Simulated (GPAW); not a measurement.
**BeNi (Pm-3m): the Ni K absorption edge**

Aim: the near-edge shape at the Ni K edge of BeNi (Pm-3m), and what the core hole does to it.

Calculated with GPAW 26.7.0; X-ray absorption from dipole matrix elements to empty bands, plane-wave PAW LDA.

### 1. The structure

It takes space group Pm-3m (No. 221, cubic). Conventional cell: a = 2.587 Å, b = 2.587 Å, c = 2.587 Å, α = 90.00°, β = 90.00°, γ = 90.00°. Nearest to Ni lie 8 Be at 2.24 Å. Be has 8 Ni at 2.24 Å nearest. Farther neighbours are not listed.

As a file:

```xyz
2
Lattice="2.5870 0.0000 0.0000 0.0000 2.5870 0.0000 0.0000 0.0000 2.5870" Properties=species:S:1:pos:R:3 pbc="T T T"
Ni    1.2935    1.2935    1.2935
Be    0.0000    0.0000    0.0000
```

### 2. Ground state of the crystal

The ground state comes first: it tells whether the system has a gap, which decides how the excited electron is treated.

The input, scf.py:

```python
import numpy as np
from ase import Atoms
from ase.parallel import parprint, paropen
from gpaw import GPAW, PW, FermiDirac, Mixer, MixerDif, setup_paths
from gpaw.test import gen
setup_paths.insert(0, '.')
gen('Ni', name='nch1s', xcname='LDA', corehole=(1, 0, 0), write_xml=True)
from gpaw.mpi import world
world.barrier()

atoms = Atoms('NiBe',
    cell=[[2.58699959, 0, 0],
     [0, 2.58699959, 0],
     [0, 0, 2.58699959]],
    scaled_positions=[[0.5, 0.5, 0.5],
     [0, 0, 0]],
    magmoms=[2.0, 0.0],
    pbc=True)
atoms.calc = calc = GPAW(legacy_gpaw=True, mode=PW(430), xc='LDA', setups={0: 'nch1s'},
    kpts={'size': (9, 9, 9), 'gamma': True}, occupations=FermiDirac(0.05),
    charge=0, mixer=MixerDif(0.05, 8, 50), maxiter=150,
    convergence={'density': 0.0001}, txt='scf.txt')
energy = atoms.get_potential_energy() + calc.get_reference_energy()
ef = calc.get_fermi_level()
out = dict(energy=energy, fermi=ef, forces=atoms.get_forces().tolist(), magmoms=atoms.get_magnetic_moments().tolist())
parprint(f'all-electron energy {energy:.4f} eV, Fermi level {ef:.4f} eV')
ev = np.array([[calc.get_eigenvalues(k, s) for k in range(len(calc.get_ibz_k_points()))] for s in range(calc.get_number_of_spins())])
out['homo'], out['lumo'], out['counts'] = ev[ev < ef].max(), ev[ev > ef].min(), sorted(set((ev < ef).sum((0, 2)).tolist()))
out['filled'] = (ev[:, 0] < ef).sum(1).tolist()
import json
with paropen('out.json', 'w') as f:
    json.dump(out, f)
```

Started as:

```bash
$ OMP_NUM_THREADS=1 mpirun -n 4 gpaw python scf.py
```

Numbers of over 12 decimals in the logs are rounded to 6 here.

The log of the run:

```text
Input parameters:
  convergence: {density: 0.0001}
  kpts: {gamma: True,
         size: (9, 9, 9)}
  maxiter: 150
  mixer: {backend: pulay,
          beta: 0.05,
          method: difference,
          nmaxold: 8,
          weight: 50}
  mode: {ecut: 430.0,
         name: pw}
  occupations: {fixmagmom: False,
                name: fermi-dirac,
                width: 0.05}
  setups: {0: nch1s}

Initialize ...

[... PAW data sets ...]

Reference energy: -41693.784316  # eV

Spin-polarized calculation.
Initial magnetic moment: 2.000000

[... convergence settings ...]
Symmetries present (total): 48
  [... symmetry matrices ...]

729 k-points: 9 x 9 x 9 Monkhorst-Pack grid
35 k-points in the irreducible part of the Brillouin zone
       k-points in crystal coordinates                weights
   0:     0.00000000    0.00000000    0.00000000          1/729
   1:     0.11111111    0.00000000    0.00000000          6/729
   2:     0.11111111    0.11111111    0.00000000         12/729
   3:     0.11111111    0.11111111    0.11111111          8/729
   4:     0.22222222    0.00000000    0.00000000          6/729
   5:     0.22222222    0.11111111    0.00000000         24/729
   6:     0.22222222    0.11111111    0.11111111         24/729
   7:     0.22222222    0.22222222    0.00000000         12/729
   8:     0.22222222    0.22222222    0.11111111         24/729
   9:     0.22222222    0.22222222    0.22222222          8/729
          ...
  34:     0.44444444    0.44444444    0.44444444          8/729

Wave functions: Plane wave expansion
  Cutoff energy: 430.000 eV
  Number of coefficients (min, max): 337, 365
  Pulay-stress correction: 0.000000 eV/Ang^3 (de/decut=0.000000)
  Using FFTW library
  Wavefunction extrapolation:
    Improved wavefunction reuse through dual PAW basis

Occupation numbers: Fermi-Dirac:
  width: 0.0500  # eV

Eigensolver
   Davidson(niter=2)

Densities:
  Coarse grid: 14*14*14 grid
  Fine grid: 28*28*28 grid
  Total Charge: 0.000000

Density mixing:
  Method: difference
  Backend: pulay
  Linear mixing parameter: 0.05
  old densities: 8
  Width of damping distribution: 1.1
  Damping of long wavelength oscillations: 50

[... Hamiltonian set-up ...]
Number of atoms: 2
Number of atomic orbitals: 16
Number of bands in calculation: 16
Number of valence electrons: 18
Bands to converge: occupied

... initialized

Initializing position-dependent things.

Density initialized from atomic densities
Creating initial wave functions:
  16 bands from LCAO basis set

Positions:
   0 Ni     1.293500    1.293500    1.293500    ( 0.0000,  0.0000,  2.0000)
   1 Be     0.000000    0.000000    0.000000    ( 0.0000,  0.0000,  0.0000)

Unit cell:
           periodic     x           y           z      points  spacing
  1. axis:    yes    2.587000    0.000000    0.000000    14     0.1848
  2. axis:    yes    0.000000    2.587000    0.000000    14     0.1848
  3. axis:    yes    0.000000    0.000000    2.587000    14     0.1848

  Lengths:   2.587000   2.587000   2.587000
  Angles:   90.000000  90.000000  90.000000

Effective grid spacing dv^(1/3) = 0.1848

iter:   1   -12.904838                   +2.0030
iter:   2   -13.345749   -0.87  -1.88    +0.9754
iter:   3   -13.464011   -1.84  -1.89    +0.2284
iter:   4   -13.614238   -2.40  -1.83    +0.2241
iter:   5   -13.614318   -3.53  -2.26    +0.1397
iter:   6   -13.616487c  -4.24  -2.79    +0.0771
iter:   7   -13.616614c  -4.62  -3.11    +0.0363
iter:   8   -13.616542c  -5.52  -3.11    +0.0198
iter:   9   -13.616581c  -5.87  -3.70    -0.0026
iter:  10   -13.616569c  -6.92  -3.71    -0.0028
iter:  11   -13.616567c  -7.52c -4.44c   -0.0021

Converged after 11 iterations.

Dipole moment: (0.000000, -0.000000, 0.000000) |e|*Ang

Total magnetic moment: (0.000000, 0.000000, -0.002139)
Local magnetic moments:
   0 Ni ( 0.000000,  0.000000, -0.002298)
   1 Be ( 0.000000,  0.000000,  0.000000)

Energy contributions relative to reference atoms: (reference = -41693.784316)

Kinetic:         +8.780951
Potential:       -5.007109
External:        +0.000000
XC:             -17.412415
Entropy (-ST):   -0.009347
Local:           +0.026679
SIC:             +0.000000
--------------------------
Free energy:    -13.621241
Extrapolated:   -13.616567

Spin contamination: 0.000169 electrons
Showing only first 2 kpts
                      Up                     Down
 Kpt  Band  Eigenvalues  Occupancy  Eigenvalues  Occupancy
  0     7      7.30154    1.00000      7.29966    1.00000
  0     8      7.30154    1.00000      7.29966    1.00000
  0     9     15.46377    0.00000     15.46377    0.00000
  0    10     15.46377    0.00000     15.46377    0.00000

  1     7      7.14997    1.00000      7.14814    1.00000
  1     8      7.31247    1.00000      7.31059    1.00000
  1     9     14.14820    0.00000     14.14792    0.00000
  1    10     15.86845    0.00000     15.86842    0.00000

Fermi level: 8.71028

No gap
No difference between direct/indirect transitions

Forces in eV/Ang:
  0 Ni    0.00000    0.00000    0.00000
  1 Be   -0.00000   -0.00000   -0.00000
Scalar-relativistic atomic LDA calculation for Ni (Nickel, Z=28)
Core hole in 1s state (1s occupation: 2.0)
600 radial gridpoints.
|------------------------------------------------|
|------------------------------------------------|
[... the atom generator's iteration count ...]

Energy contributions:
-------------------------
Kinetic:    +1537.751258
XC:           -60.699976
Potential:  -2994.820198
-------------------------
Total:      -1517.768916

state      eigenvalue         ekin         rmax
-----------------------------------------------
1s^2.0 :  -301.035028   388.934024        0.035
2s^2.0 :   -35.997604    72.392377        0.205
2p^6.0 :   -31.023259    70.728959        0.165
3s^2.0 :    -4.059448    15.962886        0.640
3p^6.0 :    -2.618967    14.035345        0.646
3d^8.0 :    -0.335915     8.991402        0.627
4s^2.0 :    -0.215280     1.327822        2.220
4p^0.0 :    -0.049170     0.563687        3.144
-----------------------------------------------
(units: Bohr and Hartree)

Generating PAW setup
Kinetic energy of the core from tauc = 1391.507298
Cutoffs:
rc(s)=2.200
rc(p)=2.280
rc(d)=2.150
rc(vbar)=2.220
rc(comp)=2.180
rc(nct)=2.280

Kinetic energy of the core states: 1378.952329
Charge: 0.0
Core electrons: 12.0
Valence electrons: 16.0
Pseudo-core charge: 0.043714
Shape function alpha=2.104
Pseudo-electron charge 4.284307
state    eigenvalue         norm
--------------------------------
4s(2) :    -0.215280     1.060160
*s    :     0.784720
3p(6) :    -2.618967     0.052480
4p(0) :    -0.049170     1.003908
3d(8) :    -0.335915     0.225674
*d    :     0.664085
--------------------------------

Diagonalizing with gridspacing h=0.050

state   all-electron     PAW
-------------------------------
4s:      -0.215280    -0.215531
3p:      -2.618967    -2.619713
3d:      -0.335915    -0.336667
*f:                    0.071842
-------------------------------
all-electron energy -41707.4009 eV, Fermi level 8.7103 eV
```

The job ended after 9.8 s (4 MPI ranks of Arm Neoverse N1, shared host; peak memory 0.17 GiB; 39 s of CPU time).

The mesh shows no gap, so the system is treated as a metal and the core electron is put at the Fermi level (neutral cell).

### 3. Spectrum without a core hole, Ni atom 1

Without a hole the spectrum is the empty density of states of the right symmetry on the absorber, weighted by matrix elements. It needs only the small cell and serves as the baseline. The data set with a hole of occupation 0 only carries the core orbital.

The absorber has 8 Be at 2.24 Å and 6 Ni at 2.59 Å (cube and octahedron, as in bcc, site symmetry m-3m).

The input, xas.py:

```python
import numpy as np
from ase import Atoms
from ase.parallel import parprint, paropen
from gpaw import GPAW, PW, FermiDirac, Mixer, MixerDif, setup_paths
from gpaw.test import gen
setup_paths.insert(0, '.')
gen('Ni', name='nch1s', xcname='LDA', corehole=(1, 0, 0), write_xml=True)
from gpaw.mpi import world
world.barrier()

atoms = Atoms('NiBe',
    cell=[[2.58699959, 0, 0],
     [0, 2.58699959, 0],
     [0, 0, 2.58699959]],
    scaled_positions=[[0.5, 0.5, 0.5],
     [0, 0, 0]],
    magmoms=[2.0, 0.0],
    pbc=True)
atoms.calc = calc = GPAW(legacy_gpaw=True, mode=PW(430), xc='LDA', setups={0: 'nch1s'},
    kpts={'size': (13, 13, 13), 'gamma': True}, occupations=FermiDirac(0.1),
    charge=0, mixer=MixerDif(0.05, 8, 50), maxiter=150,
    convergence={'density': 0.0001}, txt='scf.txt')
energy = atoms.get_potential_energy() + calc.get_reference_energy()
ef = calc.get_fermi_level()
out = dict(energy=energy, fermi=ef, forces=atoms.get_forces().tolist(), magmoms=atoms.get_magnetic_moments().tolist())
parprint(f'all-electron energy {energy:.4f} eV, Fermi level {ef:.4f} eV')
ev = np.array([[calc.get_eigenvalues(k, s) for k in range(len(calc.get_ibz_k_points()))] for s in range(calc.get_number_of_spins())])
out['homo'], out['lumo'], out['counts'] = ev[ev < ef].max(), ev[ev > ef].min(), sorted(set((ev < ef).sum((0, 2)).tolist()))
out['filled'] = (ev[:, 0] < ef).sum(1).tolist()

from ase.units import Ha
from gpaw.xas import dipole_matrix_elements
nb = int(calc.get_number_of_electrons() / 2) + 19
top = nb
nscf = calc.fixed_density(kpts={'size': (7, 7, 7), 'gamma': True},
    convergence={'eigenstates': 1.0}, txt='nscf.txt')
nscf.diagonalize_full_hamiltonian(nbands=nb)
cell = atoms.cell.array
ops = [cell.T @ U.T @ np.linalg.inv(cell.T) for U in nscf.wfs.kd.symmetry.op_scc]
E = np.arange(-25, 34, 0.1)
fwhm = np.interp(E, [4, 25], [1.44, 3.5])
Y, X, zero, highest = 0, 0, 1e9, 1e9
for spin in range(nscf.get_number_of_spins()):
    wfs = nscf.wfs
    A = dipole_matrix_elements(wfs.setups[0])
    eps = np.zeros((wfs.kd.nibzkpts, nb))
    d = np.zeros((3, A.shape[1], wfs.kd.nibzkpts, nb), complex)
    for kpt in wfs.kpt_u:
        if kpt.s == spin and 0 in kpt.P_ani:
            eps[kpt.k] = kpt.eps_n * Ha
            d[:, :, kpt.k] = (kpt.weight * wfs.nspins / 2) ** 0.5 * np.inner(A, kpt.P_ani[0])
    world.sum(eps)
    world.sum(d)
    T = np.einsum('amkn,bmkn->abkn', d, d.conj()).real
    T = sum(np.einsum('ai,ijkn,bj->abkn', R, T, R) for R in ops) / len(ops)
    empty = eps > ef
    zero, highest = min(zero, eps[empty].min()), min(highest, eps[:, top - 1].min())
    lines = [(eps, T, empty)] if spin == 0 else lines + [(eps, T, empty)]
for eps, T, empty in lines:
    f = np.einsum('aakn->akn', T).reshape(3, -1)
    x = eps.ravel() - zero
    w = np.interp(x, E, fwhm) / 2.35482
    g = np.exp(-0.5 * ((E[:, None] - x) / w) ** 2) / (w * (2 * np.pi) ** 0.5)
    Y = Y + (f * empty.ravel()) @ g.T
    X = X + (f * ~empty.ravel()) @ g.T
out.update(E=E.round(2).tolist(), xas=Y.tolist(), xes=X.tolist(), zero=zero, valid=highest - zero, nk=len(eps), nb=nb)
for i in range(0, len(E), 10):
    parprint(f'{E[i]:7.2f}', *(f'{v:10.3e}' for v in Y[:, i]))
import json
with paropen('out.json', 'w') as f:
    json.dump(out, f)
```

Started as:

```bash
$ OMP_NUM_THREADS=1 mpirun -n 4 gpaw python xas.py
```

The log of the run:

```text
Input parameters:
  convergence: {density: 0.0001}
  kpts: {gamma: True,
         size: (13, 13, 13)}
  maxiter: 150
  mixer: {backend: pulay,
          beta: 0.05,
          method: difference,
          nmaxold: 8,
          weight: 50}
  mode: {ecut: 430.0,
         name: pw}
  occupations: {fixmagmom: False,
                name: fermi-dirac,
                width: 0.1}
  setups: {0: nch1s}

Initialize ...

[...]
4s:      -0.215280    -0.215531
3p:      -2.618967    -2.619713
3d:      -0.335915    -0.336667
*f:                    0.071842
-------------------------------
all-electron energy -41707.4065 eV, Fermi level 8.6161 eV
 -25.00 7.728e-254 7.728e-254 7.728e-254
 -24.00 4.405e-244 4.405e-244 4.405e-244
 -23.00 1.599e-234 1.599e-234 1.599e-234
 -22.00 3.702e-225 3.702e-225 3.702e-225
[...]
32.00  3.471e-07  3.471e-07  3.471e-07
  33.00  3.320e-07  3.320e-07  3.320e-07
[key lines of the parts left out:]
Converged after 11 iterations.
Dipole moment: (0.000000, 0.000000, 0.000000) |e|*Ang
Free energy:    -13.636851
Fermi level: 8.61614
```

It took 18 s on 4 MPI ranks; peak memory 0.2 GiB; 71 s of CPU time.

The Ni K spectrum, Ni atom 1, no core hole (energy from the lowest empty level; intensity scaled to a mean of 1 over the first 20 eV):

```tsv
E (eV)	intensity
-2.0	0.00
-1.0	0.09
0.0	0.63
1.0	0.71
2.0	0.98
3.0	0.38
4.0	0.42
5.0	0.76
6.0	0.84
7.0	0.89
8.0	0.81
9.0	0.95
10.0	0.88
11.0	0.67
12.0	0.70
13.0	0.91
14.0	1.10
15.0	1.10
16.0	1.23
17.0	1.57
18.0	1.80
19.0	1.93
20.0	2.16
21.0	2.28
22.0	2.18
23.0	2.08
24.0	1.99
25.0	1.77
26.0	1.39
27.0	1.02
28.0	0.80
29.0	0.77
30.0	0.93
31.0	1.11
32.0	1.16
```

Main maxima below 30 eV (height): 1.9 eV (0.99), 6.8 eV (0.90), 9.3 eV (0.97) and 21.0 eV (2.28). A K edge sees empty p states, which here mix into the lowest empty bands, so that weight starts at the zero.

The same matrix elements for filled bands give the Ni K emission of Ni atom 1 (ground-state approximation; energy from the lowest empty level, largest value 1):

```tsv
E (eV)	emission
-24.00	0.00
-23.25	0.00
-22.50	0.00
-21.75	0.00
-21.00	0.00
-20.25	0.00
-19.50	0.00
-18.75	0.00
-18.00	0.00
-17.25	0.00
-16.50	0.00
-15.75	0.00
-15.00	0.00
-14.25	0.00
-13.50	0.00
-12.75	0.00
-12.00	0.00
-11.25	0.00
-10.50	0.02
-9.75	0.05
-9.00	0.12
-8.25	0.20
-7.50	0.29
-6.75	0.39
-6.00	0.56
-5.25	0.81
-4.50	0.99
-3.75	0.95
-3.00	0.86
-2.25	0.75
-1.50	0.60
-0.75	0.38
0.00	0.11
0.75	0.01
1.50	0.00
2.25	0.00
3.00	0.00
```

Emission maxima: -4.4 eV (1.00).

### 4. Reference energy of the supercell

The photon energy needs a difference of total energies, so the cell and mesh of the coming hole run are first run without a hole.

scf.py, as its differences from that of step 2:

```diff
@@ -10,12 +10,42 @@
 
-atoms = Atoms('NiBe',
-    cell=[[2.58699959, 0, 0],
-     [0, 2.58699959, 0],
-     [0, 0, 2.58699959]],
-    scaled_positions=[[0.5, 0.5, 0.5],
-     [0, 0, 0]],
-    magmoms=[2.0, 0.0],
+atoms = Atoms('Ni16Be16',
+    cell=[[5.17399918, 0, 5.17399918],
+     [0, 5.17399918, 5.17399918],
+     [-5.17399918, 0, 5.17399918]],
+    scaled_positions=[[0.125, 0.25, 0.875],
+     [0.375, 0.25, 0.125],
+     [0.125, 0.25, 0.375],
+     [0.625, 0.25, 0.375],
+     [0.125, 0.75, 0.875],
+     [0.625, 0.25, 0.875],
+     [0.375, 0.25, 0.625],
+     [0.875, 0.25, 0.625],
+     [0.375, 0.75, 0.125],
+     [0.875, 0.25, 0.125],
+     [0.125, 0.75, 0.375],
+     [0.625, 0.75, 0.375],
+     [0.625, 0.75, 0.875],
+     [0.375, 0.75, 0.625],
+     [0.875, 0.75, 0.625],
+     [0.875, 0.75, 0.125],
+     [0, 0, 0],
+     [0.25, 0, 0.25],
+     [0, 0, 0.5],
+     [0.5, 0, 0.5],
+     [0, 0.5, 0],
+     [0.5, 0, 0],
+     [0.25, 0, 0.75],
+     [0.75, 0, 0.75],
+     [0.25, 0.5, 0.25],
+     [0.75, 0, 0.25],
+     [0, 0.5, 0.5],
+     [0.5, 0.5, 0.5],
+     [0.5, 0.5, 0],
+     [0.25, 0.5, 0.75],
+     [0.75, 0.5, 0.75],
+     [0.75, 0.5, 0.25]],
+    magmoms=[2.0, 2.0, 2.0, 2.0, 2.0, 2.0, 2.0, 2.0, 2.0, 2.0, 2.0, 2.0, 2.0, 2.0, 2.0, 2.0, 0.0, 0.0, 0.0, 0.0, 0.0, 0.0, 0.0, 0.0, 0.0, 0.0, 0.0, 0.0, 0.0, 0.0, 0.0, 0.0],
     pbc=True)
 atoms.calc = calc = GPAW(legacy_gpaw=True, mode=PW(430), xc='LDA', setups={0: 'nch1s'},
-    kpts={'size': (9, 9, 9), 'gamma': True}, occupations=FermiDirac(0.05),
+    kpts={'size': (3, 3, 3), 'gamma': True}, occupations=FermiDirac(0.1),
     charge=0, mixer=MixerDif(0.05, 8, 50), maxiter=150,
```

Started as:

```bash
$ OMP_NUM_THREADS=1 mpirun -n 4 gpaw python scf.py
```

The log of the run:

```text
Input parameters:
  convergence: {density: 0.0001}
  kpts: {gamma: True,
         size: (3, 3, 3)}
  maxiter: 150
  mixer: {backend: pulay,
          beta: 0.05,
          method: difference,
          nmaxold: 8,
          weight: 50}
  mode: {ecut: 430.0,
         name: pw}
  occupations: {fixmagmom: False,
                name: fermi-dirac,
                width: 0.1}
  setups: {0: nch1s}

Initialize ...

[...]
*s    :     0.784720
3p(6) :    -2.618967     0.052480
4p(0) :    -0.049170     1.003908
3d(8) :    -0.335915     0.225674
*d    :     0.664085
--------------------------------

Diagonalizing with gridspacing h=0.050

state   all-electron     PAW
-------------------------------
4s:      -0.215280    -0.215531
3p:      -2.618967    -2.619713
3d:      -0.335915    -0.336667
*f:                    0.071842
-------------------------------
all-electron energy -667318.1735 eV, Fermi level 8.5770 eV
[key lines of the parts left out:]
Converged after 16 iterations.
Dipole moment: (-0.000000, -0.000000, -0.000000) |e|*Ang
Free energy:   -217.918727
Fermi level: 8.57698
```

Wall time 6.2 min (4 MPI ranks); peak memory 0.53 GiB; 25 min of CPU time.

Reference energy: -667318.174 eV with the cores included.

(Part 1 of 3 ends here.)

[Banner, clock and machine lines of the logs are left out without a mark of their own.]

[Logs are printed without paths, hosts, clocks, repeated set-up lines and the standing remarks that a program may print on its own settings, such as how far it seeks lower states.]

[Hosts, paths, dates, database ids (printed as entryN), source tags and the programs' standing remarks are cut or masked in the printed files.]

[Lists of maxima count a maximum above −3 eV only where it reaches 4 % of the highest in the window and stands out from its surroundings by 2 % of it (1.5 % where it reaches 55 %); shoulders and weaker maxima are passed over, and of the rest the first, up to two pre-edge ones and the few strongest are named.]
